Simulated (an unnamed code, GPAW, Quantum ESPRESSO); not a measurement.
# Photoemission of NH bridging a bond of graphene in every 8 sites, part 2 of 9

Aim: core-level components, unfolded bands and work function of NH bridging a bond of graphene in every 8 sites.

unnamed code, Quantum ESPRESSO 7.5 and GPAW 26.7.0; DFT, PBEsol, plane-wave PAW, default files, scalar-relativistic (the session's first sound run).

So far, work function, upper face (eV): step 2 (the plain sheet) 4.34.

### Step 3. Relaxation

System of this step: HC8N. The cell holds 10 atoms: 1 H, 1 N and 8 C. Cell: a = 4.934 Å, b = 4.934 Å, c = 16.374 Å, α = 90.0°, β = 90.0°, γ = 120.0°. It derives from C. How the cell was made: modified sheet; group set over a bond; group: NH. Vacuum lies along c.

Levels and vacuum steps follow bond lengths, so the atoms are relaxed first. A dipole correction cancels the field between unlike faces.

The input, input.yaml:

```yaml
crystal:
  lattice:
    - [4.934, 0.0, 0.0]
    - [-2.467, 4.2729693423, 0.0]
    - [0.0, 0.0, 16.3742175705]
  atoms:
    - { symbol: H, position: [0.999499769, 0.254241864, 0.572498657], spin: 0.3 }
    - { symbol: "N", position: [0.992101067, 0.243924398, 0.509558733], spin: 0.3 }
    - { symbol: C, position: [0.339467437, 0.671203512, 0.43148817], spin: 0.3 }
    - { symbol: C, position: [0.168026535, 0.836891934, 0.43107901] }
    - { symbol: C, position: [0.671282039, 0.338588875, 0.430105971], spin: 0.3 }
    - { symbol: C, position: [0.830994335, 0.666952076, 0.430098159], spin: 0.3 }
    - { symbol: C, position: [0.331425725, 0.167999174, 0.429308846], spin: 0.3 }
    - { symbol: C, position: [0.83568278, 0.171524096, 0.429010528], spin: 0.3 }
    - { symbol: C, position: [0.668656314, 0.833960781, 0.428856614], spin: 0.3 }
    - { symbol: C, position: [0.172986408, 0.339569598, 0.427501343], spin: 0.3 }
magnetization:
  spin_polarized: true
kpoints:
  mp_grid: { grid: [6, 6, 1] }
scf:
  occupations: { method: fermi_dirac, width: 0.03 }
  n_extra_bands: 10
hamiltonian:
  xc: pbesol
  pseudopotentials: { kind: paw }
output:
  forces: true
  write_potential: true
  volumetric_format: []
efield:
  axis: 3
  dipole_correction: true
relax:
  f_tol: 0.03
  max_steps: 45
```

On the command line:

```console
$ dft run input.yaml --threads 8 --pin off --max-ram 22528MiB --backend cpu --events-out ev --progress --plain --runs-dir out
```

Numbers of over 12 decimals in the logs are rounded to 6 here.

What it wrote:

```text
Warning: the band count 29 (scf.n_extra_bands) hosts the net moment |M| = 2.7000 μB (N_el = 38) but caps the reachable moment at 2·n_bands − N_el = 20.0000 μB, below the 31 bands that the automatic rule leaves for it — a moment growing past the seed, or the majority channel's smearing tail, pins there with fewer empty majority states than that count leaves; raise or omit scf.n_extra_bands unless the cap is intended
[...]
Crystal: 10 atoms, lattice volume = 345.215 Å³
Basis set: ecut = 420 eV, 6745 PW (Γ), exchange–correlation on 72×72×240 points (8 copies of the dense FFT grid, shifted against one another)
Bands: 29, of which v1, the nominal top of the filled ones, is band 19 counted from 1 (18 counted from 0)
Symmetry: 1 space group operations
k-points: 20 of 36 (time reversal used)
[...]
Starting moments: Σ|m| = 2.7 μB on 9 of 10 sites
[...]
SCF iter   1: F=—  HF=-2367.702624 eV  |F-HF|=—  |Δ(HF+E_count)|=         —  Δρ=3.90e-2 (↑2.87e-2 ↓3.90e-2)  dr2=1.35e1  dr2_m=4.16e-1  M=0.047 μB ∫|m|=0.165 μB  β_m=0.30  ethr=3.10e-3  p=0.000 e·Å  D=2.55e-8 V/Å  ΔV_dip=-0.00 eV  dr2_dipole=3.65e-3  V_vac-E_F(+/−)=8.16/8.16 eV  ⟨swp⟩=9.9  Hψ=7227  notcnv=0
efield: sawtooth ramp at fractional position 0.9500 (placed from the atoms, in the widest stretch of the axis that holds none; the zero of the levels goes with the place), width 0.1000; the density the first Hamiltonian is built on has a dipole p = 0.000 e·Å; the dipole correction subtracts the counter field D = 2.55e-8 V/Å, which shifts the + side's vacuum level by -0.00 eV against the − side's; the planar-averaged density in the ramp window peaks in size at 6.6e-7 e/Å³
[...]
spin=Collinear: LDOS preconditioning applied to the charge; magnetization (m = ρ↑ − ρ↓) channel mixes plain (no charge-response kernel on spin).
SCF iter   2: F=—  HF=-2364.416451 eV  |F-HF|=—  |Δ(HF+E_count)|=    3.29e0  Δρ=2.44e-2 (↑1.74e-2 ↓2.44e-2)  dr2=4.72e0  dr2_m=2.16e-1  M=0.004 μB ∫|m|=0.119 μB  β_m=0.30  ethr=3.10e-3  p=0.076 e·Å  D=3.96e-2 V/Å  ΔV_dip=-0.65 eV  dr2_dipole=3.60e-4  V_vac-E_F(+/−)=5.90/6.55 eV  ⟨swp⟩=3.0  Hψ=2576  notcnv=0  defer=200  κ⁻¹=1.0e0(r=1)
[...]
spin=Collinear: Resta preconditioning applied to the charge; magnetization (m = ρ↑ − ρ↓) channel mixes plain (no charge-response kernel on spin).
SCF iter   3: F=—  HF=-2362.834128 eV  |F-HF|=—  |Δ(HF+E_count)|=    1.58e0  Δρ=7.36e-3 (↑6.89e-3 ↓7.36e-3)  dr2=1.09e-1  dr2_m=1.06e-1  M=0.001 μB ∫|m|=0.098 μB  β_m=0.30  ethr=3.10e-3  p=0.164 e·Å  D=8.60e-2 V/Å  ΔV_dip=-1.41 eV  dr2_dipole=4.30e-3  V_vac-E_F(+/−)=2.91/4.32 eV  ⟨swp⟩=6.3  Hψ=3704  notcnv=0  defer=131  κ⁻¹=5.2e-3(r=2)
[...]
SCF iter   7: F=—  HF=-2362.929100 eV  |F-HF|=—  |Δ(HF+E_count)|=   5.87e-3  Δρ=1.49e-3 (↑1.46e-3 ↓1.49e-3)  dr2=1.30e-4  dr2_m=6.85e-3  M=0.000 μB ∫|m|=0.049 μB  β_m=0.30  ethr=1.64e-6  p=0.123 e·Å  D=6.44e-2 V/Å  ΔV_dip=-1.05 eV  dr2_dipole=2.16e-6  V_vac-E_F(+/−)=3.00/4.06 eV  ⟨swp⟩=3.5  Hψ=2173  notcnv=0  defer=113
[...]
spin-set hold released at iteration 7 (site moments contracting): the magnetisation degrees of freedom join the quasi-Newton model from the next iteration; the mixer history was flushed
SCF iter   8: F=—  HF=-2362.931908 eV  |F-HF|=—  |Δ(HF+E_count)|=   2.81e-3  Δρ=1.06e-3 (↑1.05e-3 ↓1.06e-3)  dr2=4.63e-5  dr2_m=3.50e-3  M=0.000 μB ∫|m|=0.042 μB  β_m=0.30  ethr=3.42e-7  p=0.123 e·Å  D=6.47e-2 V/Å  ΔV_dip=-1.06 eV  dr2_dipole=6.23e-7  V_vac-E_F(+/−)=3.00/4.06 eV  ⟨swp⟩=2.0  Hψ=1810  notcnv=0  defer=113  κ⁻¹=1.0e0(r=1)
density mixer auto → broyden: gapped, with many states about μ (density of states about μ 0.39 of a free-electron gas's, 50 screened modes)
SCF iter   9: F=—  HF=-2362.934910 eV  |F-HF|=—  |Δ(HF+E_count)|=   3.00e-3  Δρ=1.37e-4 (↑1.28e-4 ↓1.37e-4)  dr2=9.90e-6  dr2_m=5.39e-5  M=-0.000 μB ∫|m|=0.024 μB  β_m=0.30  ethr=5.92e-8  p=0.125 e·Å  D=6.54e-2 V/Å  ΔV_dip=-1.07 eV  dr2_dipole=6.77e-7  V_vac-E_F(+/−)=2.98/4.05 eV  ⟨swp⟩=12.1  Hψ=10478  notcnv=0  κ⁻¹=1.2e-3(r=2)
[...]
SCF iter  16: F=-2362.934999 eV  HF=-2362.934999 eV  |F-HF|=4.29e-9  |Δ(HF+E_count)|=   1.18e-8  Δρ=1.11e-6 (↑1.11e-6 ↓1.02e-6)  dr2=3.85e-10  dr2_m=3.49e-9  M=-0.000 μB ∫|m|=0.000 μB  ethr=1.01e-11  p=0.124 e·Å  D=6.51e-2 V/Å  ΔV_dip=-1.07 eV  dr2_dipole=1.38e-11  V_vac-E_F(+/−)=2.99/4.05 eV  ⟨swp⟩=8.0  Hψ=6405  notcnv=0
WARN: the starting moments were not kept: the SCF closed with an absolute magnetisation of 6.9e-5 μB, where they sum to 2.7 μB in size (9 sites). That is at most 0.1 of that sum. Measured as dr2_m measures the in/out step, that magnetisation stands 5.6e-10 eV from none, at or under the dr2_threshold of 2.3e-5 eV: it is no larger than a step whose dr2_m would equal this threshold. The system may hold no moment; this S [...]
SCF 1 converged in 16 iterations: F = -2362.934999 eV  dr2 = 3.85e-10
[...]
relax step   1: F+E_penalty+E_count = -2362.93499943 eV  Δ(F+E_penalty+E_count) = +0.000e0 eV  max|allowed force component| = 4.270e0 eV/Å  Δτ_max = 0.0000 Å  (16 SCF iters, dr2 threshold 2.25e-5 eV, accepted)
[...]
Starting moments: Σ|m| = 2.7 μB on 9 of 10 sites; this step starts from the density that it was given
[...]
iter 1 solved again at ethr=1.03e-3 eV; its pass at ethr=3.10e-3 eV (dr2=3.91e-1 eV) is discarded
SCF iter   1: F=—  HF=-2364.267047 eV  |F-HF|=—  |Δ(HF+E_count)|=         —  Δρ=8.06e-3 (↑7.43e-3 ↓8.06e-3)  dr2=3.91e-1  dr2_m=4.85e-3  M=-0.000 μB ∫|m|=0.048 μB  β_m=0.30  ethr=1.03e-3  p=0.124 e·Å  D=6.51e-2 V/Å  ΔV_dip=-1.07 eV  dr2_dipole=2.29e-4  V_vac-E_F(+/−)=3.18/4.24 eV  ⟨swp⟩=1.0  Hψ=7095  notcnv=0  defer=78
efield: sawtooth ramp at fractional position 0.9500 (handed on by an earlier solve), width 0.1000; the density the first Hamiltonian is built on has a dipole p = 0.124 e·Å; the dipole correction subtracts the counter field D = 6.51e-2 V/Å, which shifts the + side's vacuum level by -1.07 eV against the − side's; the planar-averaged density in the ramp window peaks in size at 6.1e-7 e/Å³
[...]
SCF iter   2: F=—  HF=-2364.190442 eV  |F-HF|=—  |Δ(HF+E_count)|=   7.66e-2  Δρ=5.32e-3 (↑4.88e-3 ↓5.32e-3)  dr2=1.42e-1  dr2_m=2.67e-3  M=-0.000 μB ∫|m|=0.036 μB  β_m=0.30  ethr=1.03e-3  p=0.128 e·Å  D=6.70e-2 V/Å  ΔV_dip=-1.10 eV  dr2_dipole=5.17e-9  V_vac-E_F(+/−)=3.21/4.31 eV  ⟨swp⟩=1.9  Hψ=1168  notcnv=0  defer=78  κ⁻¹=1.0e0(r=1)
[...]
SCF iter   2: F=—  HF=-2364.482231 eV  |F-HF|=—  |Δ(HF+E_count)|=   3.26e-2  Δρ=3.20e-3 (↑2.71e-3 ↓3.20e-3)  dr2=5.35e-2  dr2_m=1.31e-3  M=-0.000 μB ∫|m|=0.022 μB  β_m=0.30  ethr=4.13e-4  p=0.155 e·Å  D=8.14e-2 V/Å  ΔV_dip=-1.33 eV  dr2_dipole=6.24e-4  V_vac-E_F(+/−)=3.05/4.39 eV  ⟨swp⟩=3.1  Hψ=1865  notcnv=0  defer=118  κ⁻¹=1.0e0(r=1)
density mixer auto → broyden: gapped, where msr1 would fit the directions that read negative (density of states about μ 0.20 of a free-electron gas's, 50 screened modes)
SCF iter   3: F=—  HF=-2364.471921 eV  |F-HF|=—  |Δ(HF+E_count)|=   1.03e-2  Δρ=1.05e-3 (↑9.36e-4 ↓1.05e-3)  dr2=4.42e-3  dr2_m=2.87e-4  M=-0.000 μB ∫|m|=0.011 μB  β_m=0.30  ethr=1.41e-4  p=0.174 e·Å  D=9.11e-2 V/Å  ΔV_dip=-1.49 eV  dr2_dipole=3.34e-5  V_vac-E_F(+/−)=2.93/4.42 eV  ⟨swp⟩=2.7  Hψ=2128  notcnv=0  defer=126  κ⁻¹=2.7e-2(r=2)
[...]
SCF iter   8: F=-2364.472782 eV  HF=-2364.472782 eV  |F-HF|=9.06e-8  |Δ(HF+E_count)|=   3.75e-7  Δρ=4.24e-6 (↑4.14e-6 ↓4.24e-6)  dr2=9.58e-8  dr2_m=1.00e-8  M=-0.000 μB ∫|m|=0.000 μB  ethr=1.55e-9  p=0.170 e·Å  D=8.92e-2 V/Å  ΔV_dip=-1.46 eV  dr2_dipole=7.77e-12  V_vac-E_F(+/−)=2.96/4.42 eV  ⟨swp⟩=7.1  Hψ=7468  notcnv=0
[...]
SCF 3 converged in 8 iterations: F = -2364.472782 eV  dr2 = 9.58e-8
[...]
relax step   3: F+E_penalty+E_count = -2364.47278183 eV  Δ(F+E_penalty+E_count) = -3.095e-1 eV  max|allowed force component| = 7.031e-1 eV/Å  Δτ_max = 0.1018 Å  (8 SCF iters, dr2 threshold 1.00e-4 eV, accepted)
[... from here on, the SCF cycles and remarks between the steps are left out ...]
relax step   4: F+E_penalty+E_count = -2364.52630951 eV  Δ(F+E_penalty+E_count) = -5.353e-2 eV  max|allowed force component| = 7.729e-1 eV/Å  Δτ_max = 0.0591 Å  (8 SCF iters, dr2 threshold 4.14e-5 eV, accepted)
relax step   5: F+E_penalty+E_count = -2364.67697443 eV  Δ(F+E_penalty+E_count) = -1.507e-1 eV  max|allowed force component| = 2.486e0 eV/Å  Δτ_max = 0.1941 Å  (9 SCF iters, dr2 threshold 5.01e-5 eV, accepted)
relax step   6: F+E_penalty+E_count = -2364.87979331 eV  Δ(F+E_penalty+E_count) = -2.028e-1 eV  max|allowed force component| = 3.619e0 eV/Å  Δτ_max = 0.1920 Å  (7 SCF iters, dr2 threshold 1.00e-4 eV, accepted)
relax step   7: F+E_penalty+E_count = -2365.13369704 eV  Δ(F+E_penalty+E_count) = -2.539e-1 eV  max|allowed force component| = 2.551e0 eV/Å  Δτ_max = 0.2000 Å  (8 SCF iters, dr2 threshold 1.00e-4 eV, accepted)
relax step   8: F+E_penalty+E_count = -2365.29519289 eV  Δ(F+E_penalty+E_count) = -1.615e-1 eV  max|allowed force component| = 1.216e0 eV/Å  Δτ_max = 0.2000 Å  (7 SCF iters, dr2 threshold 1.00e-4 eV, accepted)
relax step   9: F+E_penalty+E_count = -2365.34365293 eV  Δ(F+E_penalty+E_count) = -4.846e-2 eV  max|allowed force component| = 3.403e-1 eV/Å  Δτ_max = 0.1638 Å  (8 SCF iters, dr2 threshold 1.00e-4 eV, accepted)
relax step  10: F+E_penalty+E_count = -2365.34860927 eV  Δ(F+E_penalty+E_count) = -4.956e-3 eV  max|allowed force component| = 3.795e-1 eV/Å  Δτ_max = 0.0404 Å  (8 SCF iters, dr2 threshold 9.08e-6 eV, accepted)
relax step  11: F+E_penalty+E_count = -2365.35853844 eV  Δ(F+E_penalty+E_count) = -9.929e-3 eV  max|allowed force component| = 1.613e-1 eV/Å  Δτ_max = 0.0400 Å  (9 SCF iters, dr2 threshold 1.13e-5 eV, accepted)
relax step  12: F+E_penalty+E_count = -2365.35962704 eV  Δ(F+E_penalty+E_count) = -1.089e-3 eV  max|allowed force component| = 2.279e-2 eV/Å  Δτ_max = 0.0070 Å  (7 SCF iters, dr2 threshold 4.69e-6 eV, accepted)
[...]
SCF iter   4: F=-2365.359627 eV  HF=-2365.359627 eV  |F-HF|=5.00e-11  |Δ(HF+E_count)|=  3.20e-10  Δρ=1.31e-7 (↑1.31e-7 ↓1.10e-7)  dr2=4.80e-11  dr2_m=3.48e-11  M=-0.000 μB ∫|m|=0.000 μB  ethr=1.00e-12  p=-0.022 e·Å  D=-1.16e-2 V/Å  ΔV_dip=0.19 eV  dr2_dipole=3.05e-14  V_vac-E_F(+/−)=4.49/4.30 eV  ⟨swp⟩=4.8  Hψ=5496  notcnv=0
[...]
SCF 13 converged in 4 iterations: F = -2365.359627 eV  dr2 = 4.80e-11
relax step  13: F+E_penalty+E_count = -2365.35962704 eV  Δ(F+E_penalty+E_count) = -1.564e-9 eV  max|allowed force component| = 2.276e-2 eV/Å  Δτ_max = 0.0000 Å  (4 SCF iters, accepted)
NSCF: frozen V_eff on 20 k-points
the band table was solved once a step of the walk had ended and its energy, with any forces and stress, was formed, with the checks that follow a solve (9437 applications of the Hamiltonian). They found nothing against the state; the energy, forces and stress were not computed again (output.eigenvalues in the input reference)
[...]
SCF converged after 4 iterations
Stability not checked: this state was not tested for a lower state beside it, because the mixer in use, unlike msr1, does not test its closes by its own steps (another_mixer; see scf.mixing.algorithm and scf.lower_state_search)
Magnetization: -0.0000 μB (19.0000 up, 19.0000 down)
Absolute magnetization: 0.0000 μB (∫|ρ↑−ρ↓|, with the PAW one-centre terms)
[...]
Per-site moments (μB) at R_I (Å): [(2.5889701530479194e-7, 0.426053), (-4.819219685153454e-7, 0.426053), (1.0974755396551478e-7, 0.568524), (-2.0893652359269334e-7, 0.585015), (-2.741640129471106e-7, 0.568454), (1.562136940721144e-7, 0.584977), (2.4367064441332637e-7, 0.568454), (5.3929195015553846e-8, 0.599791), (-1.0553616805462028e-7, 0.568524), (-3.5381792486929395e-8, 0.599781)]
Free energy (F): -2365.359627 eV
[...]
Internal energy: -2365.357790 eV  (E = F + TS)
E sigma→0 (E₀):  -2365.358708 eV
Entropy (-TS):   -0.001838 eV (-0.184 meV/atom)
Fermi energy:    -1.737304 eV
Dipole field:    D = -0.011592 V/Å  (p = -0.022115 e·Å, saw-weighted, corrected)
Work function:   Φ+ = 4.4934 eV   Φ− = 4.3036 eV
Levels:          The Fermi level and band energies are counted from a zero that moves with the ramp; work functions are not
[...]
--- Forces (eV/Å), atoms counted from 1 ---
  atom   1  H      0.00769046    -0.02276113    -0.00817951
  atom   2  N     -0.00639213     0.01829946     0.00399295
  atom   3  C     -0.00218760     0.00629538    -0.00209092
  atom   4  C      0.00635244    -0.01105269    -0.00535866
  atom   5  C      0.00412835     0.00368529    -0.01550915
  atom   6  C      0.00161321    -0.00301859     0.00442004
  atom   7  C      0.01171624    -0.00214797     0.00984480
  atom   8  C     -0.00220912     0.01271024     0.01162453
  atom   9  C     -0.01329092    -0.00310592     0.00548452
  atom  10  C     -0.00740973     0.00109523    -0.00422427
  max |Σ_I F_I| component: 1.12e-5 eV/Å
--- Band table (eV; the first three rows and the last of 40) ---
  k-point 0 ↑: bands = [... 15 lower, -5.2832, -4.2182, -3.7607, -2.7305, -1.2202, 0.6230, 1.7796, 2.0641, ... 6 higher]
  k-point 1 ↑: bands = [... 15 lower, -5.4068, -4.5288, -4.1206, -2.6789, -1.0540, 0.8989, 1.9885, 2.3557, ... 6 higher]
  k-point 2 ↑: bands = [... 15 lower, -6.3447, -5.0582, -4.2010, -2.6752, -0.9710, 1.6746, 2.5750, 3.0475, ... 6 higher]
  k-point 19 ↓: bands = [... 15 lower, -7.0166, -5.1824, -4.1797, -2.6669, -0.9797, 2.0892, 3.1971, 3.8891, ... 6 higher]
--- Relaxed structure (13 steps of the walk, 13 accepted, 0 SCFs on fresh bases) ---
  F+E_penalty+E_count = -2365.35962704 eV   max|allowed force component| = 2.276e-2 eV/Å
  atoms:
    - { symbol: H, position: [1.001154, 0.417838, 0.545853] }
    - { symbol: N, position: [1.000952, 0.224754, 0.521413] }
    - { symbol: C, position: [0.339337, 0.657799, 0.427620] }
    - { symbol: C, position: [0.167928, 0.819352, 0.428476] }
    - { symbol: C, position: [0.662639, 0.319444, 0.427657] }
    - { symbol: C, position: [0.834115, 0.652382, 0.428455] }
    - { symbol: C, position: [0.340234, 0.151159, 0.427640] }
    - { symbol: C, position: [0.826764, 0.148006, 0.442361] }
    - { symbol: C, position: [0.661779, 0.811830, 0.427625] }
    - { symbol: C, position: [0.175220, 0.322293, 0.442405] }
```

The job ended after 76 s (8 threads of Intel Xeon Platinum 8259CL at 2.50GHz (Skylake/Cascade Lake), shared host; peak memory 1.1 GiB; 9.3 min of CPU time).

Step by step:

| step | energy less that of the first step (eV) | largest force component (eV/Å) |
| --- | --- | --- |
| 1 | 0.0000 | 4.2696 |
| 2 | -1.2283 | 2.4287 |
| 3 | -1.5378 | 0.7031 |
| 4 | -1.5913 | 0.7729 |
| 5 | -1.7420 | 2.4861 |
| 6 | -1.9448 | 3.6189 |
| 7 | -2.1987 | 2.5506 |
| 8 | -2.3602 | 1.2158 |
| 9 | -2.4087 | 0.3403 |
| 10 | -2.4136 | 0.3795 |
| 11 | -2.4235 | 0.1613 |
| 12 | -2.4246 | 0.0228 |
| 13 | -2.4246 | 0.0228 |

The atoms that moved most (Å):

| atom | dx | dy | dz | length |
| --- | --- | --- | --- | --- |
| H1 | -0.395 | 0.699 | -0.436 | 0.914 |
| C10 | 0.054 | -0.074 | 0.244 | 0.261 |
| C8 | 0.014 | -0.100 | 0.219 | 0.241 |
| N2 | 0.091 | -0.082 | 0.194 | 0.229 |
| C7 | 0.085 | -0.072 | -0.027 | 0.115 |
| C9 | 0.021 | -0.095 | -0.020 | 0.099 |
| C4 | 0.043 | -0.075 | -0.043 | 0.096 |
| C3 | 0.032 | -0.057 | -0.063 | 0.091 |

Numbers from this step:

```
free energy               : -2365.3596 eV
energy at zero smearing   : -2365.3587 eV
smearing term TS          : 0.001838 eV
Fermi energy              : -1.737 eV
symmetry operations       : 1
work function, upper face : 4.493 eV
work function, lower face : 4.304 eV
```

The relaxation ends 242 meV an atom lower, with a largest force component of 0.023 eV/Å. The starting moments have collapsed: the run ends non-magnetic.

(Continued in part 3 of 9.)

[Logs are printed without paths, hosts, clocks, repeated set-up lines and the standing remarks that a program may print on its own settings, such as how far it seeks lower states.]

[Hosts, paths, dates, database ids (printed as entryN), source tags and the programs' standing remarks are cut or masked in the printed files.]

[Maps of the electrostatic potential energy from the unnamed code leave out the sawtooth potential of an applied field or a dipole correction, so their vacuum need not be flat; work functions include it.]
